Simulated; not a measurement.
# What other settings do to the phonons of SbP (model cell, started as zinc blende)

Aim: a phonon run on SbP (model cell, started as zinc blende) at the usual settings, then tests of other inputs against it.

Method: DFT LDA, scalar-relativistic, plane waves, PAW.

The structure was built from a prototype and need not be the compound's stable phase.

### 1. Starting point

The structure is cubic, space group F-43m (No. 216). Conventional cell: a = 6.158 Å, b = 6.158 Å, c = 6.158 Å, α = 90.00°, β = 90.00°, γ = 90.00°. Nearest to Sb lie 4 P at 2.67 Å. P has 4 Sb at 2.67 Å nearest. Farther neighbours are not listed.

### 2. Modes at Γ

The cell comes from relaxations at this level that are not shown. The zone centre comes first: it holds the modes that light can see, as far as symmetry allows. No field response is asked, since the mesh shows no gap.

input.yaml reads:

```yaml
crystal:
  lattice:
    - [0.0, 3.0787780828, 3.0787780828]
    - [3.0787780828, 0.0, 3.0787780828]
    - [3.0787780828, 3.0787780828, 0.0]
  atoms:
    - { symbol: Sb, position: [0.0, 0.0, 0.0] }
    - { symbol: P, position: [0.25, 0.25, 0.25] }
kpoints:
  mp_grid: { grid: [12, 12, 12] }
hamiltonian:
  xc: lda
scf:
  occupations: { method: methfessel_paxton, width: 0.15 }
output:
  eigenvalues: true
phonons:
  method: dfpt
```

On the command line:

```sh
dft run input.yaml --threads 4 --pin off --max-ram 7168MiB --backend cpu --events-out ev --progress --plain --runs-dir out
```

Numbers of over 12 decimals in the logs are rounded to 6 here.

The log of the run:

```text
zone centre: on kpoints.mp_grid the ground state, and the responses unless they are solved on pairs of k-points, stand on 163 of the mesh's 1728 k-points, reduced under 8 symmetry operations, with k and −k counted as one. Each operation leaves every solved displacement unchanged or reverses it
Engine: dft, aarch64-unknown-linux-gnu
Pseudopotentials: kind: paw
Pseudopotential: Sb, paw, valence charge 15, recommended cutoff 420 eV (normal), Sb.paw
Pseudopotential: P, paw, valence charge 5, recommended cutoff 420 eV (normal), P.paw
Functional definition: SPW92
  exchange = slater_x
  correlation = pw_c
Crystal: 2 atoms, lattice volume = 58.367 Å³
Basis set: ecut = 420 eV, 1139 PW (Γ), exchange–correlation on 60×60×60 points (8 copies of the dense FFT grid, shifted against one another)
Bands: 14, of which v1, the nominal top of the filled ones, is band 10 counted from 1 (9 counted from 0)
Symmetry: 24 space group operations
k-points: 163 of 1728 (irreducible under 8 space group operations, time reversal used)
Non-local potential: Sb, projectors of the file, l = 0: 2, l = 1: 2, l = 2: 2, l = 3: 2
Non-local potential: P, projectors of the file, l = 0: 2, l = 1: 2, l = 2: 2
PAW form: soft (Blöchl's): semilocal exchange-correlation on the pseudo side does not see the compensation charge
PAW frozen core: Sb, regenerated for the run's functional, and the local potential with it (the file was generated under x = pbe(κ = 0.804, μ = 0.219515), c = pbe(β = 0.066725))
PAW frozen core: P, regenerated for the run's functional, and the local potential with it (the file was generated under x = pbe(κ = 0.804, μ = 0.219515), c = pbe(β = 0.066725))
PAW one-centre angular grid: Sb, 590 points (default); XC on 64 Gauss nodes
PAW one-centre angular grid: P, 110 points (default); XC on 64 Gauss nodes
Initial density: superposition of atomic densities (neutral atoms: chi_scale 0, normalization atom), corrected by the library's trained network
Initial wavefunctions: pseudopotential atomic-orbital guess
Functional: x = slater, c = lda
SCF iter   1: F=—  HF=-7060.772811 eV  |F-HF|=—  |Δ(HF+E_count)|=         —  Δρ=5.93e-3  dr2=1.82e-2  ethr=1.77e-3  ⟨swp⟩=5.6  Hψ=13934  notcnv=0
preconditioner: auto → Kerker (q_TF=auto, 2.282 Å⁻¹)  [metal: Δε(μ)=0.094 eV  Ē_g=8.880 eV  σ=0.150 eV  W_gap=0.49  n_scr=14 (ndim 8)  ℏωp=15.4 eV  f_vac=0.007  D(μ)=0.58/eV (n_scr^D=0)]
SCF iter   2: F=—  HF=-7060.767844 eV  |F-HF|=—  |Δ(HF+E_count)|=   4.97e-3  S|Δr|=    0.00e0  Δρ=3.36e-3  dr2=5.34e-3  ethr=9.10e-5  ⟨swp⟩=1.5  Hψ=3798  notcnv=0
SCF iter   3: F=—  HF=-7060.766198 eV  |F-HF|=—  |Δ(HF+E_count)|=   1.65e-3  S|Δr|=    0.00e0  Δρ=5.22e-4  dr2=1.38e-4  ethr=2.67e-5  ⟨swp⟩=2.4  Hψ=3973  notcnv=0
SCF iter   4: F=—  HF=-7060.766149 eV  |F-HF|=—  |Δ(HF+E_count)|=   4.96e-5  S|Δr|=    0.00e0  Δρ=1.47e-4  dr2=1.70e-5  ethr=6.88e-7  ⟨swp⟩=2.0  Hψ=3921  notcnv=0
SCF iter   5: F=—  HF=-7060.766145 eV  |F-HF|=—  |Δ(HF+E_count)|=   3.64e-6  S|Δr|=    0.00e0  Δρ=4.90e-5  dr2=3.04e-6  ethr=8.50e-8  ⟨swp⟩=2.8  Hψ=3113  notcnv=0
SCF iter   6: F=—  HF=-7060.766145 eV  |F-HF|=—  |Δ(HF+E_count)|=   1.94e-8  S|Δr|=    0.00e0  Δρ=1.90e-5  dr2=4.51e-7  ethr=1.52e-8  ⟨swp⟩=1.0  Hψ=2314  notcnv=0
SCF iter   7: F=—  HF=-7060.766145 eV  |F-HF|=—  |Δ(HF+E_count)|=   1.14e-7  S|Δr|=    0.00e0  Δρ=3.88e-6  dr2=9.88e-9  ethr=2.26e-9  ⟨swp⟩=2.4  Hψ=2928  notcnv=0
SCF iter   8: F=—  HF=-7060.766145 eV  |F-HF|=—  |Δ(HF+E_count)|=   5.81e-9  S|Δr|=    0.00e0  Δρ=1.32e-6  dr2=1.25e-9  ethr=4.94e-11  ⟨swp⟩=2.7  Hψ=4120  notcnv=0
SCF iter   9: F=—  HF=-7060.766145 eV  |F-HF|=—  |Δ(HF+E_count)|=  6.91e-11  S|Δr|=    0.00e0  Δρ=5.21e-7  dr2=1.38e-10  ethr=6.24e-12  ⟨swp⟩=2.0  Hψ=3960  notcnv=0
SCF iter  10: F=-7060.766145 eV  HF=-7060.766145 eV  |F-HF|=1.82e-12  |Δ(HF+E_count)|=  1.36e-11  S|Δr|=    0.00e0  Δρ=8.10e-8  dr2=7.80e-12  ethr=1.00e-12  ⟨swp⟩=7.2  Hψ=15261  notcnv=0
SCF 1 converged in 10 iterations: F = -7060.766145 eV  dr2 = 7.80e-12
  greatest PAW one-centre occupation: 0.998 electrons in one spin orbital (limit 2), on the Sb atom at site 0 (counted from 0), in its partial waves of l = 2
DFPT response loops at Γ: preconditioner auto → Kerker (q_TF=auto, 2.282 Å⁻¹) (partly filled bands, converged f_vac=0.004); β = 1.00, the filter's whole step (`scf.mixing.beta` (0.50) is not read by the response loops under this deck's `scf.mixing.preconditioner`; to damp them name `kerker` or `kerker_dos`, under which they read `scf.mixing.beta`, and type it under 1.00, their step now; both keys bind the ground state too); Broyden in place of MSR1
SCF converged after 10 iterations
Stability not checked: this state was not tested for a lower state beside it, because cold or Methfessel-Paxton smearing, or corrected tetrahedra, fill the levels in a way that the test cannot read (fill_not_monotonic; see scf.lower_state_search)
Free energy (F): -7060.766145 eV
Harris-Foulkes:  -7060.766145 eV  (|F-HF|=1.82e-12)
Internal energy: -7060.767066 eV  (E = F + TS)
E sigma→0 (E₀):  -7060.766375 eV
Entropy (-TS):   0.000920 eV (0.460 meV/atom)
Fermi energy:    6.745612 eV
--- Per-component energies (eV) ---
  E_band       = -215.233758
  E_kinetic    = 276.454955
  E_local      = -1955.418232  (includes V_loc(G=0)·N_el)
  E_nonlocal   = 401.642636
  E_hartree    = 860.293521
  E_xc         = -197.681882
  E_vxc        = -156.379395  (∫ρ·V_xc dr)
  E_paw        = -4965.851593  (= ΣΔE_a)
  E_vpaw       = -502.120733  (= ΣTr[D̂ρ^β])
  E_aug_tail   = 0.000001  (compensation charges beyond the density's cutoff)
  E_ewald      = -1480.882648
  E_core_change = 0.676175  (= ΣΔE_core)
  E_smearing   = 0.000920  (= −TS)
  E_closure    = -0.000000  (closes the sum)
  Σ components = -7060.766145   (vs F -7060.766145, Δ=0.00e0)
--- Band table (eV; the first three rows and the last of 163) ---
  k-point 0: bands = [... 6 lower, 2.2007, 4.5082, 4.5082, 4.5082, 7.3073, 7.3073, 7.3073, 11.4839]
  k-point 1: bands = [... 6 lower, 1.7769, 4.4169, 4.4169, 4.6760, 7.4394, 7.4407, 7.4407, 11.7993]
  k-point 2: bands = [... 6 lower, 0.8845, 4.2027, 4.2027, 4.7984, 7.7560, 7.7560, 7.9512, 12.5141]
  k-point 162: bands = [... 6 lower, -3.1399, 2.0455, 2.0961, 7.6430, 8.2454, 8.9251, 9.9897, 12.9806]
--- Phonons (Γ-DFPT): 2 representative perturbations + reference, on 163 of 1728 k-points (Σ response iterations 6) ---
  k mesh reduced under 8 symmetry operations, with k and −k counted as one. Each operation leaves every solved displacement unchanged or reverses it
  ASR residual: 3.144e-5 → 0.000e0 eV/Å²; symmetrization residual: 1.806e-5 eV/Å²
  ASR residual per site (eV/Å²): 1.96e-5 3.14e-5
  Γ frequencies (cm⁻¹): 0.00 0.00 0.00 256.44 256.44 256.44
  non-analytic LO–TO correction: not included (Born effective charges unavailable; polar crystals: no LO–TO splitting at Γ)
```

The job ended after 9.5 s (4 threads of Arm Neoverse V2, shared host; peak memory 0.66 GiB; 35 s of CPU time).

The column dr2 measures how far the density is from self-consistency, as an energy; F and HF (Harris–Foulkes) agree once it is small.

Numbers from this step:

| Item | Value |
| --- | --- |
| volume per atom | 29.18 Å³ |
| gap on the k-mesh | 0 eV |
| sum-rule residual before enforcement | 3.14e-5 eV/Å² |
| point group | -43m |
| highest optical mode at the zone centre (no LO-TO term) | 256.4 cm⁻¹ |
| lowest optical zone-centre mode | 256.4 cm⁻¹ |

Patterns of degenerate modes are one choice out of their space. Modes at Γ, with each element's share of the kinetic energy:

```tsv
mode	frequency (cm⁻¹)	symmetry	Sb %	P %
1	0.0	acoustic	80	20
2	0.0	acoustic	80	20
3	0.0	acoustic	80	20
4	256.4	T2	20	80
5	256.4	T2	20	80
6	256.4	T2	20	80
```

Displacements in mode 4 (256.4 cm⁻¹), the largest set to 1:
```
Sb1  0.00 -0.25  0.00
P2   0.00  1.00  0.00
```

Before it was imposed, the acoustic sum rule was missed by 3.1e-5 eV/Å². Small misses are needed for a sound result but don't prove that mesh and cutoff are converged. The lowest optical mode is real, 256 cm⁻¹.

### 3. The dispersion

Stability and thermal properties need the whole zone. Linear response on a 4×4×4 q mesh gives force constants as far as a supercell of that size would.

Changes to input.yaml since step 2:

```diff
@@ -18 +18,8 @@
   method: dfpt
+  qmesh: [4, 4, 4]
+  temperatures: { t_max: 1000, t_step: 50 }
+  qpath:
+    path:
+      - [[0.0, 0.0, 0.0], [-0.5, -0.5, 0.0], [-0.375, -0.375, 0.25]]
+      - [[-0.375, 0.0, 0.375], [0.0, 0.0, 0.0], [0.0, 0.0, 0.5], [-0.5, -0.25, 0.25], [-0.5, -0.5, 0.0]]
+    npoints: 10
```

The log of the run:

```text
Warning: phonons: the dynamical matrix that this run interpolates holds no multipole term above the dipole-dipole one, and a site of this crystal is no centre of inversion, so its interpolated transverse optical and acoustic branches and sound speeds can stay off near Gamma, and the density of states and the thermodynamics with them. What a run solves at a wave vector of phonons.qpoints, Gamma apart, where the deck admits one, is free of this, and under fd what a larger phonons.supercell samples
[...]
Crystal: 2 atoms, lattice volume = 58.367 Å³
Basis set: ecut = 420 eV, 1139 PW (Γ), exchange–correlation on 60×60×60 points (8 copies of the dense FFT grid, shifted against one another)
Bands: 14, of which v1, the nominal top of the filled ones, is band 10 counted from 1 (9 counted from 0)
Symmetry: 24 space group operations
k-points: 72 of 1728 (time reversal used)
[...]
SCF iter   1: F=—  HF=-7060.772874 eV  |F-HF|=—  |Δ(HF+E_count)|=         —  Δρ=5.92e-3  dr2=1.82e-2  ethr=1.77e-3  ⟨swp⟩=5.6  Hψ=6101  notcnv=0
[...]
SCF iter  11: F=-7060.766145 eV  HF=-7060.766145 eV  |F-HF|=2.73e-12  |Δ(HF+E_count)|=  2.27e-11  S|Δr|=    0.00e0  Δρ=1.52e-8  dr2=1.03e-13  ethr=1.00e-12  ⟨swp⟩=8.1  Hψ=5656  notcnv=0
SCF 1 converged in 11 iterations: F = -7060.766145 eV  dr2 = 1.03e-13
[...]
iter 1 solved again at ethr=2.44e-7 eV; its pass at ethr=3.10e-3 eV (dr2=4.88e-5 eV) is discarded
SCF iter   1: F=—  HF=-7060.766146 eV  |F-HF|=—  |Δ(HF+E_count)|=         —  Δρ=7.57e-7  dr2=2.58e-10  ethr=2.44e-7  ⟨swp⟩=4.4  Hψ=9360  notcnv=0
eigensolver tolerance schedule: the retry pair's looser diagonalisation over-reported the residual by 189026.61 of it (diagonalisation noise at an unbounded share of the residual, at the tolerance the schedule requests for it); recorded, not acted on — ethr = c·dr2/N_el stays at c = 1.0e-1
[...]
SCF iter   2: F=—  HF=-7060.766145 eV  |F-HF|=—  |Δ(HF+E_count)|=   4.08e-7  S|Δr|=    0.00e0  Δρ=4.53e-7  dr2=1.00e-10  ethr=1.29e-12  ⟨swp⟩=4.2  Hψ=2638  notcnv=0
[...]
SCF iter   4: F=-7060.766145 eV  HF=-7060.766145 eV  |F-HF|=1.00e-11  |Δ(HF+E_count)|=  1.18e-11  S|Δr|=    0.00e0  Δρ=1.46e-7  dr2=9.48e-12  ethr=1.00e-12  ⟨swp⟩=3.3  Hψ=3756  notcnv=0
SCF 2 converged in 4 iterations: F = -7060.766145 eV  dr2 = 9.48e-12
phonons: the bands overlap, so this run is a metal and interpolates without the dipole-dipole term. If the crystal is really an insulator or semiconductor, its LO-TO splitting is missing
NSCF: frozen V_eff on 72 k-points
WARN: eigensolver did not converge in 4 slots of this pass, the one above among them; of largest residual over every band (k=3): 1 band(s) unlocked (lowest unlocked band 13, counted from 0; max residual 3.35e-5 eV among the unlocked bands, 3.35e-5 eV over every band); of lowest unlocked band (k=2): band 13
[...]
DFPT response loops at q = (0, 0, 0) (fractional): preconditioner auto → Kerker (q_TF=auto, 2.282 Å⁻¹) (partly filled bands, converged f_vac=0.004); β = 1.00, the filter's whole step (`scf.mixing.beta` (0.50) is not read by the response loops under this deck's `scf.mixing.preconditioner`; to damp them name `kerker` or `kerker_dos`, under which they read `scf.mixing.beta`, and type it under 1.00, their step now; both keys bind the ground state too); Broyden in place of MSR1
[...]
SCF converged after 11 iterations
[...]
Free energy (F): -7060.766145 eV
[...]
Internal energy: -7060.767066 eV  (E = F + TS)
E sigma→0 (E₀):  -7060.766375 eV
Entropy (-TS):   0.000920 eV (0.460 meV/atom)
Fermi energy:    6.745614 eV
[...]
--- Band table (eV; the first three rows and the last of 72) ---
  k-point 0: bands = [... 6 lower, 2.2007, 4.5082, 4.5082, 4.5082, 7.3073, 7.3073, 7.3073, 11.4839]
  k-point 1: bands = [... 6 lower, 1.7769, 4.4169, 4.4169, 4.6760, 7.4394, 7.4407, 7.4407, 11.7993]
  k-point 2: bands = [... 6 lower, 0.8845, 4.2027, 4.2027, 4.7984, 7.7560, 7.7560, 7.9512, 12.5141]
  k-point 71: bands = [... 6 lower, -3.1399, 2.0455, 2.0961, 7.6430, 8.2454, 8.9251, 9.9897, 12.9806]
--- Phonons (Γ-DFPT): 2 representative perturbations + reference (Σ response iterations 6) ---
  ASR residual: 1.615e-5 → 0.000e0 eV/Å²; symmetrization residual: 1.803e-5 eV/Å²
  ASR residual per site (eV/Å²): 1.36e-5 1.62e-5
  Γ frequencies (cm⁻¹): 0.00 0.00 0.00 256.44 256.44 256.44
--- Phonons (arbitrary-q DFPT): 8 irreducible q on the 4×4×4 mesh ---
  q = [0.0000, 0.0000, 0.0000] (star 1, of the zone-centre solve; hermiticity 6.04e-6, symmetrization 5.69e-12): -0.00 -0.00 0.00 256.44 256.44 256.44
  q = [0.0000, 0.0000, 0.2500] (star 8, 2 solved perturbations on 936 of 1728 k-point pairs; hermiticity 6.83e-6, symmetrization 4.19e-12): -41.22 -41.22 50.13 203.16 208.38 208.38
[...]
q = [0.0000, 0.2500, 0.2500] (star 6, 4 solved perturbations in 1608 linear systems a pass and spin channel, the states on 510 of 1728 k-point pairs; hermiticity 6.18e-6, symmetrization 1.43e-12): -67.30 -67.30 69.85 162.22 162.22 210.12
[...]
sum rule: each row above includes the acoustic sum rule's correction from the zone centre's row sums; it moved no ω² by more than (0.38 cm⁻¹)²
  mesh force constants: q→R imaginary residual 1.48e-18; ASR residual 1.615e-5 → 0.000e0 eV/Å²; symmetrization residual 1.776e-15 eV/Å²
  interpolated dispersion: 62 rows × 6 modes
  density of states and harmonic sums: on the 20×20×20 q-mesh, interpolated from the force constants of a 4×4×4 supercell (no non-analytic term)
  largest difference from the sums on the solved wave vectors: F 2.73e-3 eV, S 4.07e-6 and C_V 1.33e-6 eV/K
  zero-point energy: 0.038159 eV/cell   skipped modes (ω ≤ 0): 513, of them read as no rigid motion or as one in doubt: 510 (2.000e0 modes/cell left out, lowest -77.94 cm⁻¹)   left out of the sums: 3.33e-1 of the cell's modes: C_V's classical limit lies that fraction below 3 k_B per atom; for a crystal, a wire or a layer, F and S can be off by more, and a phonons.interpolated_qmesh denser along its periods is the remedy for the sampling
```

It took 3.6 min on 4 threads; peak memory 3.1 GiB; 14 min of CPU time.

This step gave:

- sum-rule residual before enforcement: 1.62e-5 eV/Å²
- lowest frequency on the path: -77.77 cm⁻¹
- highest frequency on the path or at a solved wavevector: 256.4 cm⁻¹
- lowest mode on the q mesh (acoustic modes at Γ apart): -77.08 cm⁻¹

Frequencies (cm⁻¹) solved at each irreducible wavevector; negative means imaginary. Frequencies by wavevector, by row:

```tsv
q in reciprocal lattice units	star	mode 1	mode 2	mode 3	mode 4	mode 5	mode 6
0 0 0	1	0	0	0	256.4	256.4	256.4
0 0 0.25	8	-41.2	-41.2	50.1	203.2	208.4	208.4
0 0 -0.5	4	-26.9	-26.9	87.4	156.7	191.8	191.8
0 0.25 0.25	6	-67.3	-67.3	69.8	162.2	162.2	210.1
0 0.25 -0.5	24	-65	-46.4	98.8	149.2	164.6	187.2
0 0.25 -0.25	12	-77.1	-45	95.2	162.7	176.6	201.5
0 -0.5 -0.5	3	-54	-54	84.2	84.2	89.4	165.1
0.25 -0.5 -0.25	6	-55.8	-35.8	105.5	165.1	168.1	183.7
```

Symmetry leaves 8 wavevectors to solve. The lowest mode among them, the acoustic zeros apart, lies at q = (0, 0.25, -0.25) and is imaginary, 77.1i cm⁻¹, so the energy falls along it.

### 4. Test: a key typed from memory

The change under test: a key typed from memory. Against the base run the input also has no q mesh and a cap on SCF iterations.

input.yaml, the sections that differ from step 3:

```yaml
scf:
  occupations: { method: methfessel_paxton, width: 0.15 }
  max_iter: 70
phonons:
  method: dfpt
  qgrid: [2, 2, 2]
# crystal, kpoints, hamiltonian, output: as in step 3
```

The log of the run:

```text
Error: YAML parse error: error: line 20 column 3: unknown field `qgrid`, expected one of method, supercell, amplitude, qpath, qmesh, interpolated_qmesh, qpoints, eigenvectors, temperatures, dr2_threshold, exx_dynamical_matrix_threshold, symmetry_images, mixed_precision, dielectric, raman, dynamical_quadrupoles, non_analytic_term, field_mesh, carrier_screening, isolated, response_accuracy, lo_to_directions, rigid_moti [...]
  --> <input>:20:3
   |
18 | phonons:
19 |   method: dfpt
20 |   qgrid: [2, 2, 2]
   |   ^ unknown field `qgrid`, expected one of method, supercell, amplitude, qpath, qmesh, interpolated_qmesh, qpoints, eigenvectors, temperatures, dr2_threshold, exx_dynamical_matrix_threshold, symmetry_images, mixed_precision, dielectric, raman, dynamical_quadrupoles, non_analytic_term, field_mesh, carrier_screening, isolated, response_accuracy, lo_to_directions, rigid_motions, displaced_sites, displacement_patterns, masses, electron_phonon_deformation_potentials, third_order, lattice_thermal_conductivity, electrical_resistivity, superconductivity, electron_phonon_force_constants, electron_occupations, carrier_mobility, self_consistent, thermal_expansion, commensurate_couplings
```

Run time: 0.02 s. Hardware: 4 threads; peak memory 0.022 GiB.

The program refused the input before any cycle.

The program's message: “Error: YAML parse error: error: line 20 column 3: unknown field `qgrid`, expected one of method, supercell, amplitude, qpath, qmesh, interpolated_qmesh, qpoints, eigenvectors, temperatures, dr2_thresh …”

A key was misspelt on purpose.

(Continued in part 2 of 2.)

[Logs are printed without paths, hosts, clocks, repeated set-up lines and the standing remarks that a program may print on its own settings, such as how far it seeks lower states.]

[Hosts, paths, dates, database ids (printed as entryN), source tags and the programs' standing remarks are cut or masked in the printed files.]
